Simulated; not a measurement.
## 1T-NiI2 bilayer, AA: dipole of the cell against applied field, fitted and tested on a withheld row

System: 1T-NiI2 bilayer, AA, 4 I and 2 Ni in the cell. Cell as run: a = 3.916, b = 3.916, c = 27.465 Å, angles 90.0, 90.0, 120.0°, 6 atoms. From the study “1T-NiI2 bilayer (AA) in a perpendicular field”.

Method: plane-wave DFT, PBE+U-D3(BJ), built-in PAW; response to a field along the normal, atoms held. The program's warnings: stability check not made and xc potential rough in thin density. Semilocal functionals give gaps that are too small, and excitons are not included. Spin-orbit coupling is left out, which matters for the bands of elements this heavy.

Computed values, one withheld:

```
applied field (V/Å)  dipole of the cell (e·Å)
               -0.3                   -0.2427
               -0.1                         ?
                  0                    0.0000
                0.1                    0.0808
                0.5                    0.4054
```

**Question.** Fit the rows given and predict the dipole of the cell at applied field = -0.1 V/Å.

**Law.** In a weak field the induced dipole is proportional to the field, so the points should lie on a straight line whose intercept is the permanent dipole. In symbols, p = c0 + c1 F, with dipole of the cell in e·Å.

**Fit.** Least squares on 4 rows: the means are 0.075 for F and 0.060875 for the value; the sums about the means are Sxx = 0.3275 and Sxy = 0.265327. So c1 = Sxy/Sxx = 0.81016 and c0 = 0.060875 − c1 × 0.075 = 1.1298e-4.

| applied field (V/Å) | computed | fit | computed − fit |
| --- | --- | --- | --- |
| -0.3 | -0.2427 | -0.24294 | 0.00024 |
| 0 | 0.0000 | 0.00011 | -0.00011 |
| 0.1 | 0.0808 | 0.08113 | -0.00033 |
| 0.5 | 0.4054 | 0.40519 | 0.00021 |

The slope, 0.81 e Å²/V, is the response of the cell; times 14.40 eV Å it is a polarisability volume α of 11.7 Å³. Over the cell's area of 13.28 Å², 4πα/A = 11 Å, which in a slab model is d (1 − 1/ε).

**Prediction.** At applied field = -0.1 V/Å the law predicts -0.08090 e·Å. The computed value is -0.0808 e·Å, 0.00010 above the prediction. The row lies between fitted rows, so this is an interpolation. The miss is smaller than the rms residual of the fit, 0.00023.

Wall times in the study that this comes from, which may hold more runs than are used here (PBE+U-D3(BJ), spin-polarised, NiI2, 6 atoms, k-mesh 12×12×1, cutoff 420 eV), all on 4 threads of Intel Xeon Platinum 8375C at 2.90GHz (Ice Lake), shared host:

| run | runs | wall time |
| --- | --- | --- |
| SCF, bands and DOS | 2 | 60 to 65 s each |
| SCF and bands | 3 | 59 to 60 s each |

[Logs are printed without paths, hosts, clocks, repeated set-up lines and the standing remarks that a program may print on its own settings, such as how far it seeks lower states.]

[Hosts, paths, dates, database ids (printed as entryN), source tags and the programs' standing remarks are cut or masked in the printed files.]

[Maps of the electrostatic potential energy from the program leave out the sawtooth potential of an applied field or a dipole correction, so their vacuum need not be flat; planar profiles and work functions include it.]
